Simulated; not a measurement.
# Sr2AgO2F: complex band structure, part 2 of 2

A new crystal, Sr2AgO2F: structure, gap and complex bands. It is built by putting Ag for Cu, F for Br in the Sr2CuBrO2 structure of space group R-3m, with the volume rescaled by atomic radii. The parent structure comes from the Materials Project.

LDA DFT, plane waves, PAW files (the session's first sound run).

So far, gap on the k-mesh (eV): step 3 (the bulk crystal and its band edges, LDA) 2.64; step 6 (LDA JTH, cutoff 1500 eV) 2.64.

The structure was built from a prototype and need not be the compound's stable phase.

## Step 7: Complex bands at another level, cutoff 1500 eV

This step: LDA DFT, plane waves, JTH PAW files; complex bands by layer matching along the plane's normal.

The complex bands at that level, over its own gap, at (0, 0) and (-0.5, 0).

input.yaml reads:

```yaml
crystal:
  lattice:
    - [3.836951653, 0.0, 0.0]
    - [1.918475826, 3.322897604, 0.0]
    - [1.918475826, 1.107632535, 8.465316594]
  atoms:
    - { symbol: Sr, position: [0.7276309545, 0.7276309545, 0.8171071365] }
    - { symbol: Sr, position: [0.2723690455, 0.2723690455, 0.1828928635] }
    - { symbol: Ag, position: [0.5, 0.5, 0.5] }
    - { symbol: F, position: [0.0, 0.0, 0.0] }
    - { symbol: O, position: [0.5783077503, 0.5783077503, 0.2650767491] }
    - { symbol: O, position: [0.4216922497, 0.4216922497, 0.7349232509] }
kpoints:
  mp_grid: { grid: [8, 8, 8] }
scf:
  occupations: { method: fixed }
hamiltonian:
  xc: lda
  pseudopotentials: { kind: paw, source: jth }
output:
  eigenvalues: true
  transmission:
    leads: [[0, 0]]
    kpoints: [[0.0, 0.0], [-0.5, 0.0]]
    e_range: [-1.0, 3.64]
    de: 0.09
```

Run with:

```bash
$ dft run input.yaml --threads 2 --pin off --max-ram 4096MiB --backend cpu --events-out ev --progress --plain --runs-dir out
```

Wall time 4.1 min (2 threads of Arm Neoverse V2, shared host); peak memory 2.7 GiB.

Numbers from this step:

```
level to which the leads are filled                       : 1.318 eV from the Fermi level
decay constant at the filling level, zone centre          : 0.4474 Å⁻¹
decay constant at the filling level, slowest listed point : 0.4474 Å⁻¹
```

K parallel (0, 0); values up to 1.5 1/Å, a degenerate pair printed once or twice; energies at which all values exceed this have no row. The Im kz of the slowest decaying states by energy, zero at the highest filled level on the SCF mesh:

```
energy (eV)  decay 1 (Å⁻¹)  decay 2 (Å⁻¹)  decay 3 (Å⁻¹)  decay 4 (Å⁻¹)
      -1.00          0.277          0.458           1.04           1.21
      -0.73          0.244          0.471           1.04           1.20
      -0.55          0.109          0.477           1.05           1.19
      -0.28          0.277          0.482           1.05           1.18
      -0.10          0.373          0.483           1.05           1.17
      -0.01          0.407          0.484           1.04           1.16
       0.17          0.461          0.483           1.04           1.15
       0.35          0.481          0.504           1.04           1.14
       0.62          0.476          0.554           1.04           1.13
       0.80          0.471          0.581           1.03           1.12
       1.07          0.461          0.616           1.03           1.10
       1.34          0.447          0.643           1.02           1.08
       1.52          0.437          0.659           1.02           1.07
       1.79          0.417          0.678           1.01           1.05
       1.97          0.341          0.462          0.688           1.00
       2.24          0.253          0.487          0.700          0.998
       2.42          0.185          0.496          0.706          0.994
       2.69          0.506          0.711          0.979          0.989
       2.87          0.510          0.713          0.963          0.986
       3.14          0.514          0.712          0.938          0.982
       3.32          0.516          0.709          0.921          0.979
       3.59         0.0224          0.517          0.701          0.894
```

K parallel (-0.5, 0); values up to 1.5 1/Å, a degenerate pair printed once or twice; energies at which all values exceed this have no row. Table of Im kz of the slowest decaying states by energy, zero at the highest filled level on the SCF mesh:

```
energy (eV)  decay 1 (Å⁻¹)  decay 2 (Å⁻¹)  decay 3 (Å⁻¹)  decay 4 (Å⁻¹)
      -1.00          0.287          0.350          0.358          0.984
      -0.82          0.263          0.363          0.445          0.973
      -0.64          0.185          0.362          0.478          0.961
      -0.46          0.341          0.483          0.947           1.24
      -0.28          0.282          0.284          0.458          0.932
      -0.10          0.357          0.368          0.914           1.27
      -0.01          0.195          0.399          0.905           1.28
       0.08          0.298          0.375          0.426          0.895
       0.26          0.398          0.473          0.526          0.874
       0.44          0.457          0.515          0.603          0.823
       0.62          0.500          0.563          0.656          0.700
       0.80          0.535          0.612          0.698          0.954
       0.98          0.565          0.594          0.731          0.961
       1.16          0.578          0.588          0.759          0.964
       1.43          0.554          0.615          0.794          0.962
       1.61          0.537          0.628          0.813          0.958
       1.79          0.519          0.638          0.830          0.953
       1.97          0.500          0.645          0.846          0.946
       2.15          0.480          0.650          0.860          0.939
       2.33          0.457          0.652          0.874          0.931
       2.51          0.430          0.652          0.886          0.922
       2.69          0.397          0.651          0.899          0.913
       2.87          0.352          0.646          0.904          0.911
       3.05          0.262          0.640          0.894          0.924
       3.23          0.208          0.346          0.631          0.883
       3.41          0.262          0.378          0.620          0.872
       3.59          0.274          0.391          0.607          0.860
```

At the listed wavevectors the last open channel is at -0.01 eV and the next at +2.69 eV on the grid. At +1.34 eV, the grid energy nearest the filling level (the middle of the gap on the SCF mesh), the slowest state at the listed wavevectors decays with κ = 0.447 Å⁻¹, its amplitude falling by e over 2.2 Å; the first such run, plane (001), gave 0.446 Å⁻¹ over as many of its listed wavevectors.

## Step 8: The same cell, other settings

This step: LDA DFT, plane waves, PAW files; complex bands by layer matching along the plane's normal; changed: scf.initial_density.chi_scale = 0.0, scf.algorithm = "direct_min".

This run repeats an earlier one, its twin (the complex run, plane (001)), with two settings changed (scf.initial_density.chi_scale, scf.algorithm; files written aside). It is meant to test whether the numerical route changes the result or only the time. Where the input is shown as a difference, that is against the step before, not the twin.

Changes to input.yaml since step 7:

```diff
@@ -16,5 +16,6 @@
   occupations: { method: fixed }
+  initial_density: { chi_scale: 0.0 }
+  algorithm: direct_min
 hamiltonian:
   xc: lda
-  pseudopotentials: { kind: paw, source: jth }
 output:
@@ -23,3 +24,3 @@
     leads: [[0, 0]]
-    kpoints: [[0.0, 0.0], [-0.5, 0.0]]
+    kpoints: [[0.0, 0.0], [-0.5, 0.0], [0.5, 0.0]]
     e_range: [-1.0, 3.64]
```

The job ended after 44 s (2 threads; peak memory 0.76 GiB).

Numbers from this step:

```yaml
free_energy: -16257.5281 eV
fermi_energy: 7.126 eV
gap_on_the_k_mesh: 2.639 eV
level_to_which_the_leads_are_filled: 1.319 eV from the Fermi level
decay_constant_at_the_filling_level_zone_centre: 0.4464 Å⁻¹
decay_constant_at_the_filling_level_slowest_listed_point: 0.4464 Å⁻¹
```

K parallel (0, 0); values up to 1.5 1/Å, a degenerate pair printed once or twice; energies at which all values exceed this have no row. Im kz of the slowest decaying states against energy, zero at the highest filled level on the SCF mesh:

```
energy (eV)  decay 1 (Å⁻¹)  decay 2 (Å⁻¹)  decay 3 (Å⁻¹)  decay 4 (Å⁻¹)
      -1.00          0.280          0.458           1.04           1.21
      -0.73          0.246          0.471           1.04           1.20
      -0.55          0.114          0.477           1.04           1.19
      -0.28          0.277          0.482           1.04           1.17
      -0.10          0.373          0.483           1.04           1.17
      -0.01          0.407          0.483           1.04           1.16
       0.17          0.461          0.482           1.04           1.15
       0.35          0.480          0.503           1.04           1.14
       0.62          0.475          0.554           1.03           1.13
       0.80          0.470          0.581           1.03           1.11
       1.07          0.460          0.615           1.02           1.10
       1.34          0.446          0.643           1.02           1.08
       1.52          0.436          0.658           1.01           1.07
       1.79          0.416          0.677           1.00           1.05
       1.97          0.346          0.453          0.688           1.00
       2.24          0.256          0.481          0.700          0.994
       2.42          0.188          0.491          0.705          0.990
       2.69          0.501          0.710          0.977          0.984
       2.87          0.505          0.712          0.961          0.981
       3.14          0.510          0.710          0.936          0.977
       3.32          0.511          0.707          0.919          0.974
       3.59         0.0244          0.512          0.699          0.891
```

K parallel (-0.5, 0); values up to 1.5 1/Å, a degenerate pair printed once or twice; energies at which all values exceed this have no row. Im kz of the slowest decaying states against energy, zero at the highest filled level on the SCF mesh:

| energy (eV) | decay 1 (Å⁻¹) | decay 2 (Å⁻¹) | decay 3 (Å⁻¹) | decay 4 (Å⁻¹) |
| --- | --- | --- | --- | --- |
| -1.00 | 0.291 | 0.353 | 0.371 | 0.948 |
| -0.73 | 0.242 | 0.367 | 0.470 | 0.966 |
| -0.55 | 0.0666 | 0.357 | 0.486 | 0.954 |
| -0.28 | 0.276 | 0.288 | 0.459 | 0.931 |
| -0.10 | 0.357 | 0.365 | 0.914 | 1.27 |
| -0.01 | 0.182 | 0.397 | 0.904 | 1.28 |
| 0.17 | 0.351 | 0.449 | 0.469 | 0.884 |
| 0.35 | 0.426 | 0.493 | 0.569 | 0.862 |
| 0.62 | 0.496 | 0.561 | 0.656 | 0.709 |
| 0.80 | 0.531 | 0.614 | 0.698 | 0.948 |
| 1.07 | 0.574 | 0.587 | 0.746 | 0.959 |
| 1.34 | 0.562 | 0.605 | 0.783 | 0.959 |
| 1.52 | 0.545 | 0.619 | 0.803 | 0.956 |
| 1.79 | 0.519 | 0.635 | 0.830 | 0.949 |
| 1.97 | 0.500 | 0.643 | 0.846 | 0.942 |
| 2.24 | 0.468 | 0.649 | 0.867 | 0.931 |
| 2.42 | 0.443 | 0.650 | 0.879 | 0.923 |
| 2.69 | 0.396 | 0.647 | 0.898 | 0.909 |
| 2.87 | 0.350 | 0.643 | 0.899 | 0.910 |
| 3.14 | 0.0795 | 0.314 | 0.632 | 0.884 |
| 3.32 | 0.247 | 0.369 | 0.622 | 0.873 |
| 3.59 | 0.274 | 0.393 | 0.602 | 0.856 |

K parallel (0.5, 0); values up to 1.5 1/Å, a degenerate pair printed once or twice; energies at which all values exceed this have no row. The Im kz of the slowest decaying states by energy, zero at the highest filled level on the SCF mesh:

```csv
energy (eV),decay 1 (Å⁻¹),decay 2 (Å⁻¹),decay 3 (Å⁻¹),decay 4 (Å⁻¹)
-1.00,0.291,0.353,0.371,0.948
-0.82,0.268,0.366,0.450,0.972
-0.64,0.195,0.364,0.481,0.960
-0.46,0.343,0.485,0.947,1.24
-0.28,0.276,0.288,0.459,0.931
-0.10,0.357,0.365,0.914,1.27
-0.01,0.182,0.397,0.904,1.28
0.08,0.292,0.377,0.424,0.895
0.26,0.393,0.471,0.527,0.873
0.44,0.453,0.514,0.603,0.849
0.62,0.496,0.561,0.656,0.709
0.80,0.531,0.614,0.698,0.948
0.98,0.561,0.595,0.731,0.957
1.16,0.578,0.586,0.759,0.960
1.43,0.554,0.612,0.793,0.958
1.61,0.537,0.626,0.813,0.954
1.79,0.519,0.635,0.830,0.949
1.97,0.500,0.643,0.846,0.942
2.15,0.479,0.647,0.860,0.935
2.33,0.456,0.649,0.873,0.927
2.51,0.429,0.649,0.886,0.918
2.69,0.396,0.647,0.898,0.909
2.87,0.350,0.643,0.899,0.910
3.05,0.254,0.636,0.889,0.923
3.23,0.212,0.351,0.627,0.879
3.41,0.263,0.380,0.616,0.867
3.59,0.274,0.393,0.602,0.856
```

The least decay constant is 0.446 Å⁻¹ against 0.446 Å⁻¹ in the twin: no change within 1 %, at 2.7 times the CPU time.

## Step 9: A check of the settings: output.transmission.temperature = 150.0

This step: LDA DFT, plane waves, PAW files; complex bands by layer matching along the plane's normal; changed: output.transmission.temperature = 150.0.

This run repeats an earlier one, its twin (the complex run, plane (001)), with one setting changed (output.transmission.temperature; files written aside). It is meant to test how the leads' temperature enters. Where the input is shown as a difference, that is against the step before, not the twin.

Changes to input.yaml since step 8:

```diff
@@ -16,4 +16,2 @@
   occupations: { method: fixed }
-  initial_density: { chi_scale: 0.0 }
-  algorithm: direct_min
 hamiltonian:
@@ -27 +25,2 @@
     de: 0.09
+    temperature: 150.0
```

Elapsed: 20 s, on 2 threads; peak memory 0.46 GiB; 29 s of CPU time.

K parallel (0, 0); values up to 1.5 1/Å, a degenerate pair printed once or twice; energies at which all values exceed this have no row. The Im kz of the slowest decaying states by energy, zero at the highest filled level on the SCF mesh:

```csv
energy (eV),decay 1 (Å⁻¹),decay 2 (Å⁻¹),decay 3 (Å⁻¹),decay 4 (Å⁻¹)
-1.0000,0.280,0.458,1.04,1.21
-0.7300,0.246,0.471,1.04,1.20
-0.4600,0.479,1.04,1.18,-
-0.2800,0.277,0.482,1.04,1.17
-0.0100,0.407,0.483,1.04,1.16
0.2600,0.481,0.483,1.04,1.15
0.5300,0.477,0.538,1.03,1.13
0.7100,0.472,0.568,1.03,1.12
0.9800,0.463,0.605,1.02,1.10
1.2500,0.451,0.634,1.02,1.09
1.5200,0.436,0.658,1.01,1.07
1.7900,0.416,0.677,1.00,1.05
1.9700,0.346,0.453,0.688,1.00
2.2400,0.256,0.481,0.700,0.994
2.5100,0.144,0.495,0.707,0.988
2.7800,0.503,0.711,0.969,0.983
2.9600,0.507,0.712,0.953,0.979
3.2300,0.511,0.709,0.927,0.975
3.5000,0.0308,0.512,0.703,0.901
```

K parallel (-0.5, 0); values up to 1.5 1/Å, a degenerate pair printed once or twice; energies at which all values exceed this have no row. The Im kz of the slowest decaying states by energy, zero at the highest filled level on the SCF mesh:

```csv
energy (eV),decay 1 (Å⁻¹),decay 2 (Å⁻¹),decay 3 (Å⁻¹),decay 4 (Å⁻¹)
-1.0000,0.291,0.353,0.371,0.948
-0.7300,0.242,0.367,0.470,0.966
-0.4600,0.343,0.485,0.947,1.24
-0.2800,0.276,0.288,0.459,0.931
-0.0100,0.182,0.397,0.904,1.28
0.2600,0.393,0.471,0.527,0.873
0.5300,0.476,0.535,0.632,0.763
0.7100,0.514,0.610,0.637,0.678
0.9800,0.561,0.595,0.731,0.957
1.2500,0.570,0.596,0.771,0.960
1.5200,0.545,0.619,0.803,0.956
1.7900,0.519,0.635,0.830,0.949
1.9700,0.500,0.643,0.846,0.942
2.2400,0.468,0.649,0.866,0.931
2.5100,0.429,0.649,0.886,0.918
2.7800,0.376,0.645,0.904,0.904
2.9600,0.316,0.640,0.894,0.917
3.2300,0.212,0.351,0.627,0.879
3.5000,0.271,0.388,0.609,0.862
```

K parallel (0.5, 0); values up to 1.5 1/Å, a degenerate pair printed once or twice; energies at which all values exceed this have no row. Im kz of the slowest decaying states against energy, zero at the highest filled level on the SCF mesh:

(Unchanged from step 8.)

The temperature enters the conductance and not T(E) itself. No conductance was computed here for it to change.

## Step 10: Summary of results

| Property | Result |
| --- | --- |
| band gap | 2.64 eV |
| least decay constant at mid-gap, normal to (001) | 0.446 Å⁻¹ |
| least decay constant on a mesh, normal to (001) | 0.448 Å⁻¹ |
| least decay constant, JTH files | 0.447 Å⁻¹ |

With LDA, the slowest decay at the wavevectors tried is κ = 0.446 Å⁻¹, normal to (001). Through such a film the transmission near mid-gap falls as exp(−2κd), a factor of ten every 2.6 Å. A free electron under a barrier of half the gap would need a mass of 0.58 mₑ to decay at this rate. With JTH files the gap goes from 2.64 to 2.64 eV and the decay constant, over the first 2 listed wavevectors, from 0.446 to 0.447 Å⁻¹. The compound is made up by substitution; its stability against other phases and against distortions of the cell's symmetry was not tested. A semilocal functional narrows gaps, so real decay constants are likely larger.

[Logs are printed without paths, hosts, clocks, repeated set-up lines and the standing remarks that a program may print on its own settings, such as how far it seeks lower states.]

[Hosts, paths, dates, database ids (printed as entryN), source tags and the programs' standing remarks are cut or masked in the printed files.]

[New means built here by substitution; the compound itself may be known and measured.]
